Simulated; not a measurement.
# 1T-TaS2 bilayer (AA) in a perpendicular field, part 2 of 3

Wanted: the out-of-plane response of the 1T-TaS2 bilayer (AA). A positive field points along +c.

Plane-wave DFT, r2SCAN-D4, built-in PAW.

So far. Step 2 (Relaxing the slab): The lattice constant a goes from 3.340 to 3.375 Å.

## (3) Atoms held, field 0

A sawtooth potential applies the field, turning back in the middle of the vacuum. With the dipole correction the typed value is the field outside the slab. The induced dipole is small, so the SCF threshold is tight.

The cell differs from the one that the last finished run ended in (c 50.976 → 27.054 Å).

input.yaml reads:

```yaml
crystal:
  lattice:
    - [3.3751814187, 0.0, 0.0]
    - [-1.6875907093, 2.9229928509, 0.0]
    - [0.0, 0.0, 27.054295368]
  atoms:
    - { symbol: S, position: [0.6666666667, 0.3333333333, 0.3326643654] }
    - { symbol: Ta, position: [0.0, 0.0, 0.3886924687] }
    - { symbol: S, position: [0.3333333333, 0.6666666667, 0.4445798765] }
    - { symbol: S, position: [0.6666666667, 0.3333333333, 0.5554201235] }
    - { symbol: Ta, position: [0.0, 0.0, 0.6113075313] }
    - { symbol: S, position: [0.3333333333, 0.6666666667, 0.6673356346] }
kpoints:
  mp_grid: { grid: [18, 18, 1] }
  band_path:
    path: [[0, 0, 0], [0.5, 0, 0], [0.33333333, 0.33333333, 0], [0, 0, 0]]
    npoints: 16
hamiltonian:
  xc: r2scan
  dispersion: d4
scf:
  occupations: { method: fermi_dirac, width: 0.05 }
  convergence: { dr2_threshold: 1.0e-10 }
efield:
  axis: 3
  dipole_correction: true
  ramp_position: 0.97
  ramp_width: 0.06
  amplitude: 0
output:
  dos: { projected: true, e_range: [-6, 5] }
  bader: true
  write_potential: true
  write_density: true
  volumetric_format: npy
  elf: true
```

The run is started by

```console
$ dft run input.yaml --threads 4 --pin off --max-ram 12288MiB --backend cpu --events-out ev --progress --plain --runs-dir out
```

Numbers of over 12 decimals in the logs are rounded to 6 here.

The program printed:

```text
[...]
Crystal: 6 atoms, lattice volume = 266.908 Å³
Basis set: ecut = 500 eV, 6771 PW (Γ), exchange–correlation on 100×100×800 points (64 copies of the dense FFT grid, shifted against one another)
Bands: 31, of which v1, the nominal top of the filled ones, is band 25 counted from 1 (24 counted from 0)
Symmetry: 6 space group operations
k-points: 37 of 324 (time reversal used)
[...]
SCF iter   1: F=—  HF=-23519.396119 eV  |F-HF|=—  |Δ(HF+E_count)|=         —  Δρ=3.51e-3  dr2=3.07e-2  dr2_τ=8.71e-2  ethr=1.77e-3  p=0.000 e·Å  D=2.40e-14 V/Å  ΔV_dip=-0.00 eV  dr2_dipole=3.63e-6  V_vac-E_F(+/−)=5.35/5.35 eV  ⟨swp⟩=8.7  Hψ=6183  notcnv=0  defer=7
efield: sawtooth ramp at fractional position 0.9700 (set: `efield.ramp_position`, or a place that a band, a saddle search or an elastic batch's reference lends), width 0.0600; the density the first Hamiltonian is built on has a dipole p = 0.000 e·Å; the dipole correction subtracts the counter field D = 2.40e-14 V/Å, which shifts the + side's vacuum level by -0.00 eV against the − side's; the planar-averaged density in the ramp window peaks in size at 1.8e-5 e/Å³
[...]
SCF iter   2: F=—  HF=-23519.473295 eV  |F-HF|=—  |Δ(HF+E_count)|=   7.72e-2  Δρ=1.65e-3  dr2=1.01e-2  dr2_τ=2.89e-4  ethr=6.15e-5  p=-0.000 e·Å  D=-2.86e-5 V/Å  ΔV_dip=0.00 eV  dr2_dipole=3.28e-6  V_vac-E_F(+/−)=5.18/5.18 eV  ⟨swp⟩=2.7  Hψ=2818  notcnv=0  defer=19
[...]
SCF iter  10: F=-23519.472001 eV  HF=-23519.472001 eV  |F-HF|=1.67e-10  |Δ(HF+E_count)|=  2.98e-10  Δρ=4.07e-8  dr2=3.58e-12  dr2_τ=1.63e-13  ethr=1.00e-12  p=0.000 e·Å  D=6.51e-10 V/Å  ΔV_dip=-0.00 eV  dr2_dipole=2.52e-16  V_vac-E_F(+/−)=5.16/5.16 eV  ⟨swp⟩=6.9  Hψ=3117  notcnv=0
SCF 1 converged in 10 iterations: F = -23519.472001 eV  dr2 = 3.58e-12
[...]
NSCF: frozen V_eff on 49 k-points
efield: sawtooth ramp at fractional position 0.9700 (kept from the solve that this one continues, or follows in the run), width 0.0600; the density the first Hamiltonian is built on has a dipole p = 0.000 e·Å; the dipole correction subtracts the counter field D = 6.51e-10 V/Å, which shifts the + side's vacuum level by -0.00 eV against the − side's; the planar-averaged density in the ramp window peaks in size at 1.3e-6 e/Å³
[...]
SCF converged after 10 iterations
Free energy (F): -23519.472001 eV
[...]
Internal energy: -23519.447339 eV  (E = F + TS)
E sigma→0 (E₀):  -23519.459670 eV
Entropy (-TS):   -0.024662 eV (-4.110 meV/atom)
Fermi energy:    1.619579 eV
Dipole field:    D = -0.000000 V/Å  (p = -0.000000 e·Å, saw-weighted, corrected)
Work function:   Φ+ = 5.1607 eV   Φ− = 5.1607 eV
Levels:          The Fermi level and band energies are counted from a zero that moves with the ramp; work functions are not
[...]
--- Band table (eV; the first three rows and the last of 37) ---
  k-point 0: bands = [... 21 lower, 0.5453, 0.6062, 0.6062, 1.6657, 1.6657, 1.6771, 1.6771, 1.9792, ... 2 higher]
  k-point 1: bands = [... 21 lower, 0.2066, 0.3385, 0.4022, 1.7487, 1.7624, 1.8860, 1.9004, 2.1042, ... 2 higher]
  k-point 2: bands = [... 21 lower, -0.4151, -0.0386, 0.0294, 1.6704, 1.7450, 2.3105, 2.3175, 2.4258, ... 2 higher]
  k-point 36: bands = [... 21 lower, -2.2580, -2.2580, -2.0067, 2.9920, 3.0207, 3.1868, 3.1868, 3.4866, ... 2 higher]
--- Bader charges: 6 sites ---
  site symbol  charge [e]  shift [e]
     0      S     -0.9876     0.0026
     1     Ta      1.9749     0.0052
     2      S     -0.9873     0.0026
     3      S     -0.9873     0.0026
     4     Ta      1.9749     0.0052
     5      S     -0.9876     0.0026
  estimated error of the sums over rays = 7.1e-4 e
```

It took 29 s on 4 threads of Intel Xeon Platinum 8488C (Sapphire Rapids), shared host; peak memory 1.3 GiB.

Numbers from this step:

* energy at zero smearing: -23519.4597 eV
* work function, upper face: 5.161 eV
* dipole along the normal: -2.63e-8 e·Å

Running mean over a fixed 2.6 Å (it still follows the layers) of the planar mean; the ramp of the sawtooth is left out. Table of electron's electrostatic potential energy less the Fermi level by z:

```
z (Å)  electron's electrostatic potential energy less the Fermi level (eV)
  3.5                                                                 5.16
  4.0                                                                 5.16
  4.5                                                                 5.16
  5.0                                                                 5.16
  5.5                                                                 5.16
  6.0                                                                 5.14
  6.5                                                                 5.05
  7.0                                                                 4.58
  7.5                                                                 2.92
  8.0                                                                0.533
  8.5                                                                -1.92
  9.0                                                                -5.05
  9.5                                                                -8.80
 10.0                                                                -10.4
 10.5                                                                -10.6
 11.0                                                                -10.5
 11.5                                                                -9.03
 12.0                                                                -5.33
 12.5                                                                -2.20
 13.0                                                               -0.149
 13.5                                                                0.661
 14.0                                                               0.0106
 14.5                                                                -1.94
 15.0                                                                -4.92
 15.5                                                                -8.68
 16.0                                                                -10.4
 16.5                                                                -10.6
 17.0                                                                -10.5
 17.5                                                                -9.11
 18.0                                                                -5.46
 18.5                                                                -2.20
 19.0                                                                0.263
 19.5                                                                 2.68
 20.0                                                                 4.48
 20.5                                                                 5.03
 21.0                                                                 5.14
 21.5                                                                 5.16
 22.0                                                                 5.16
 22.5                                                                 5.16
 23.0                                                                 5.16
 23.5                                                                 5.16
```

The density of states has structure finer than the step of the table below, so its rows give means over 0.25 eV, whole bins alone (the curve runs from -6 to 1.99 eV). Peaks (eV: height): -5.610: 9.79, -5.450: 11.4, -4.510: 12.9, -4.320: 13.8, -4.260: 21.1, -4.180: 20.0, -2.880: 10.7.

The density of states by energy, zero at the Fermi level; means over each step:

```
energy (eV)  density of states (states/eV a cell)
      -5.75                                  3.54
      -5.50                                  8.15
      -5.25                                  4.76
      -5.00                                  3.08
      -4.75                                  3.45
      -4.50                                  8.26
      -4.25                                  12.7
      -4.00                                  6.19
      -3.75                                  2.67
      -3.50                                  3.24
      -3.25                                  4.96
      -3.00                                  4.92
      -2.75                                  4.97
      -2.50                                  5.28
      -2.25                                  3.22
      -2.00                                  2.29
      -1.75                                 0.761
      -1.50                                 0.518
      -1.25                                 0.370
      -1.00                                 0.850
      -0.75                                  1.63
      -0.50                                  1.86
      -0.25                                  2.20
       0.00                                  3.21
       0.25                                  3.61
       0.50                                  2.18
       0.75                                  2.24
       1.00                                  2.91
       1.25                                  3.01
       1.50                                  3.05
       1.75                                  3.26
```

Projected DOS per atom over height of the atomic layer and energy from the Fermi level. Layers: S Ta S S Ta S from below.

Ten even steps from '_' (0.04 states/eV) to '@' (1.73 states/eV), each cell a mean:
```
__**____**__
..**....**..
..++....++..
__==____==__
__++____++__
__**____**__
__--____--__
__--____--__
____________
____________
..__....__..
--__----__--
**..****..**
**..++++..**
++..++++..++
::..::::..::
##**####**##
%%@@@@@@@@%%
==--------==
==::----::==
%%++####++%%
::::----::::
```
Columns: height of the atomic layer (Å) from 9 to 18.1 (not evenly spaced); rows upwards: energy from the Fermi level (eV) from -5.96 to 1.96.

The electronic bands at the labelled points (eV, zero at the Fermi level):

```
  point  band 21  band 22  band 23  band 24  band 25  band 26  band 27  band 28
      Γ    -1.07    -1.07    -1.01    -1.01     0.05     0.05     0.06     0.06
halfway    -2.56    -2.35    -2.27    -2.15    -0.55    -0.41     1.59     1.60
      M    -3.41    -2.87    -2.38    -2.26    -1.17    -0.97     2.47     2.47
halfway    -3.91    -3.74    -3.32    -3.08    -0.02     0.23     2.20     2.26
      K    -3.88    -3.88    -3.88    -3.63     1.37     1.40     1.57     1.57
halfway    -3.46    -3.44    -2.42    -2.22     0.24     0.40     0.75     0.95
      Γ    -1.07    -1.07    -1.01    -1.01     0.05     0.05     0.06     0.06
```

Valence density in the ca plane at fractional y = 0.000, with atoms of Ta within 0.2 Å of it. It is the smooth field of the valence electrons, not physical close to the nuclei.

Ten steps, logarithmic in the rise over the least value, from '0' (0.0 e/Å³) to '9' (4.3 e/Å³), each cell a mean:
```
00000000000000000012347999853211001123699996
00000000000000000123346898643321011234578875
00000000000000000124444555444432112344455554
00000000000000001234554434455542113455543344
00000000000000001234554433455542123455543344
00000000000000000234554444455432112445444444
00000000000000000123445677544321112334467765
00000000000000000012347999753211001233589986
00000000000000000012348999853210001123699997
```
Columns run along c (16.0 Å, from fractional 0.06 to 0.66 of the cell), rows up along a (3.4 Å). Atoms in or near the plane, at fractional coordinates: Ta at (0.39, 0.00), Ta at (0.61, 0.00).

ELF in the ca plane at fractional y = 0.000, with atoms of Ta within 0.2 Å of it. It is the smooth field of the valence electrons, not physical close to the nuclei.

Values, 5 rows by 16 columns, each cell a mean:
```
0.00 0.00 0.00 0.00 0.00 0.01 0.08 0.23 0.51 0.49 0.22 0.05 0.07 0.22 0.52 0.49
0.00 0.00 0.00 0.00 0.00 0.07 0.45 0.66 0.31 0.34 0.66 0.27 0.32 0.66 0.30 0.34
0.00 0.00 0.00 0.00 0.00 0.14 0.64 0.77 0.44 0.48 0.77 0.37 0.44 0.77 0.43 0.48
0.00 0.00 0.00 0.00 0.00 0.04 0.32 0.54 0.34 0.34 0.55 0.19 0.24 0.54 0.34 0.34
0.00 0.00 0.00 0.00 0.00 0.00 0.04 0.16 0.49 0.49 0.15 0.03 0.04 0.16 0.50 0.49
```
Columns run along c (16.0 Å, from fractional 0.06 to 0.66 of the cell), rows up along a (3.4 Å). Atoms in or near the plane, at fractional coordinates: Ta at (0.39, 0.00), Ta at (0.61, 0.00).

Electrostatic potential energy in the ca plane at fractional y = 0.000, with atoms of Ta within 0.2 Å of it. With pseudopotentials it is smooth inside the atoms' cores, unlike the true potential.

Values in eV, 5 rows by 16 columns, each cell a mean:
```
  7   7   7   7   7   7   6   0 -37 -34   2   6   6   0 -38 -33
  7   7   7   7   7   7   5   0  -7  -6   1   5   5   0  -7  -6
  7   7   7   7   7   7   4  -2   0   0  -2   5   4  -2   0   0
  7   7   7   7   7   7   5   1 -14 -13   2   6   5   1 -15 -12
  7   7   7   7   7   7   6   0 -43 -40   1   6   6   0 -45 -39
```
Columns run along c (16.0 Å, from fractional 0.06 to 0.66 of the cell; values clipped at the 3rd and 97th percentile), rows up along a (3.4 Å). Atoms in or near the plane, at fractional coordinates: Ta at (0.39, 0.00), Ta at (0.61, 0.00).

The work function of the upper face is 5.16 eV.

## (4) Single point, field 0.1 V/Å

input.yaml: that of step 3 with these lines changed.

```diff
@@ -26,8 +26,6 @@
   dipole_correction: true
-  ramp_position: 0.97
-  ramp_width: 0.06
-  amplitude: 0
+  ramp_position: 0.9538
+  ramp_width: 0.0924
+  amplitude: 0.1
 output:
-  dos: { projected: true, e_range: [-6, 5] }
-  bader: true
   write_potential: true
@@ -35,2 +33 @@
   volumetric_format: npy
-  elf: true
```

The program printed:

```text
[...]
Crystal: 6 atoms, lattice volume = 266.908 Å³
Basis set: ecut = 500 eV, 6771 PW (Γ), exchange–correlation on 100×100×800 points (64 copies of the dense FFT grid, shifted against one another)
Bands: 31, of which v1, the nominal top of the filled ones, is band 25 counted from 1 (24 counted from 0)
Symmetry: 6 space group operations
k-points: 37 of 324 (time reversal used)
[...]
k-point 0: bands = [... 21 lower, 0.5446, 0.6063, 0.6063, 1.6652, 1.6652, 1.6771, 1.6771, 1.9787, ... 2 higher]
  k-point 1: bands = [... 21 lower, 0.2066, 0.3379, 0.4023, 1.7480, 1.7625, 1.8854, 1.9004, 2.1038, ... 2 higher]
  k-point 2: bands = [... 21 lower, -0.4152, -0.0392, 0.0294, 1.6700, 1.7449, 2.3095, 2.3180, 2.4253, ... 2 higher]
  k-point 36: bands = [... 21 lower, -2.2613, -2.2486, -2.0068, 2.9916, 3.0205, 3.1859, 3.1870, 3.4858, ... 2 higher]
[key lines of the parts left out:]
SCF converged after 10 iterations
Free energy (F): -23519.474972 eV
Fermi energy:    1.619288 eV
Dipole field:    D = 0.040282 V/Å  (p = 0.059417 e·Å, saw-weighted, corrected)
```

Wall time 17 s (4 threads); peak memory 1.3 GiB.

The dipole is 0.0594 e·Å.

## (5) Single point, field -0.1 V/Å

input.yaml: that of step 4 with these lines changed.

```diff
@@ -28,3 +28,3 @@
   ramp_width: 0.0924
-  amplitude: 0.1
+  amplitude: -0.1
 output:
```

The program printed:

```text
[...]
Crystal: 6 atoms, lattice volume = 266.908 Å³
Basis set: ecut = 500 eV, 6771 PW (Γ), exchange–correlation on 100×100×800 points (64 copies of the dense FFT grid, shifted against one another)
Bands: 31, of which v1, the nominal top of the filled ones, is band 25 counted from 1 (24 counted from 0)
Symmetry: 6 space group operations
k-points: 37 of 324 (time reversal used)
[...]
k-point 0: bands = [... 21 lower, 0.5446, 0.6063, 0.6063, 1.6652, 1.6652, 1.6771, 1.6771, 1.9787, ... 2 higher]
  k-point 1: bands = [... 21 lower, 0.2066, 0.3379, 0.4023, 1.7480, 1.7625, 1.8854, 1.9004, 2.1038, ... 2 higher]
  k-point 2: bands = [... 21 lower, -0.4152, -0.0392, 0.0294, 1.6700, 1.7449, 2.3095, 2.3180, 2.4253, ... 2 higher]
  k-point 36: bands = [... 21 lower, -2.2613, -2.2486, -2.0068, 2.9916, 3.0205, 3.1859, 3.1870, 3.4858, ... 2 higher]
[key lines of the parts left out:]
SCF converged after 10 iterations
Free energy (F): -23519.474972 eV
Fermi energy:    1.619288 eV
Dipole field:    D = -0.040282 V/Å  (p = -0.059416 e·Å, saw-weighted, corrected)
```

The job ended after 16 s (4 threads; peak memory 1.3 GiB; 63 s of CPU time).

The dipole is -0.0594 e·Å.

## (6) Single point, field 0.5 V/Å

input.yaml: that of step 5 with these lines changed.

```diff
@@ -26,5 +26,5 @@
   dipole_correction: true
-  ramp_position: 0.9538
-  ramp_width: 0.0924
-  amplitude: -0.1
+  ramp_position: 0.8934
+  ramp_width: 0.2132
+  amplitude: 0.5
 output:
```

The program printed:

```text
[...]
Crystal: 6 atoms, lattice volume = 266.908 Å³
Basis set: ecut = 500 eV, 6771 PW (Γ), exchange–correlation on 100×100×800 points (64 copies of the dense FFT grid, shifted against one another)
Bands: 31, of which v1, the nominal top of the filled ones, is band 25 counted from 1 (24 counted from 0)
Symmetry: 6 space group operations
k-points: 37 of 324 (time reversal used)
[...]
k-point 0: bands = [... 21 lower, 0.5297, 0.6077, 0.6077, 1.6545, 1.6545, 1.6745, 1.6745, 1.9683, ... 2 higher]
  k-point 1: bands = [... 21 lower, 0.2067, 0.3245, 0.4022, 1.7353, 1.7616, 1.8737, 1.8989, 2.0935, ... 2 higher]
  k-point 2: bands = [... 21 lower, -0.4188, -0.0515, 0.0282, 1.6602, 1.7409, 2.2945, 2.3197, 2.4147, ... 2 higher]
  k-point 36: bands = [... 21 lower, -2.2709, -2.2102, -2.0099, 2.9826, 3.0159, 3.1754, 3.1808, 3.4780, ... 2 higher]
[key lines of the parts left out:]
SCF converged after 14 iterations
Free energy (F): -23519.546288 eV
Fermi energy:    1.612238 eV
Dipole field:    D = 0.201496 V/Å  (p = 0.297212 e·Å, saw-weighted, corrected)
```

The job ended after 20 s (4 threads; peak memory 1.3 GiB; 77 s of CPU time).

The dipole is 0.297 e·Å.

## (7) Atoms held, field -0.3 V/Å

input.yaml: that of step 6 with these lines changed.

```diff
@@ -26,6 +26,8 @@
   dipole_correction: true
-  ramp_position: 0.8934
-  ramp_width: 0.2132
-  amplitude: 0.5
+  ramp_position: 0.9511
+  ramp_width: 0.0977
+  amplitude: -0.3
 output:
+  dos: { projected: true, e_range: [-6, 5] }
+  bader: true
   write_potential: true
@@ -33 +35,2 @@
   volumetric_format: npy
+  elf: true
```

The program printed:

```text
[...]
Crystal: 6 atoms, lattice volume = 266.908 Å³
Basis set: ecut = 500 eV, 6771 PW (Γ), exchange–correlation on 100×100×800 points (64 copies of the dense FFT grid, shifted against one another)
Bands: 31, of which v1, the nominal top of the filled ones, is band 25 counted from 1 (24 counted from 0)
Symmetry: 6 space group operations
k-points: 37 of 324 (time reversal used)
[...]
k-point 36: bands = [... 21 lower, -2.2647, -2.2296, -2.0081, 2.9883, 3.0188, 3.1818, 3.1851, 3.4826, ... 2 higher]
--- Bader charges: 6 sites ---
  site symbol  charge [e]  shift [e]
     0      S     -0.9742     0.0026
     1     Ta      1.9778     0.0052
     2      S     -0.9873     0.0026
     3      S     -0.9871     0.0026
     4     Ta      1.9719     0.0052
     5      S     -1.0010     0.0026
  estimated error of the sums over rays = 7.1e-4 e
[key lines of the parts left out:]
SCF converged after 12 iterations
Free energy (F): -23519.498740 eV
Fermi energy:    1.616715 eV
Dipole field:    D = -0.120863 V/Å  (p = -0.178275 e·Å, saw-weighted, corrected)
```

It took 30 s on 4 threads; peak memory 1.3 GiB.

The dipole is -0.178 e·Å.

(Continued in part 3 of 3.)

[Logs are printed without paths, hosts, clocks, repeated set-up lines and the standing remarks that a program may print on its own settings, such as how far it seeks lower states.]

[Hosts, paths, dates, database ids (printed as entryN), source tags and the programs' standing remarks are cut or masked in the printed files.]

[Maps of the electrostatic potential energy from the program leave out the sawtooth potential of an applied field or a dipole correction, so their vacuum need not be flat; planar profiles and work functions include it.]
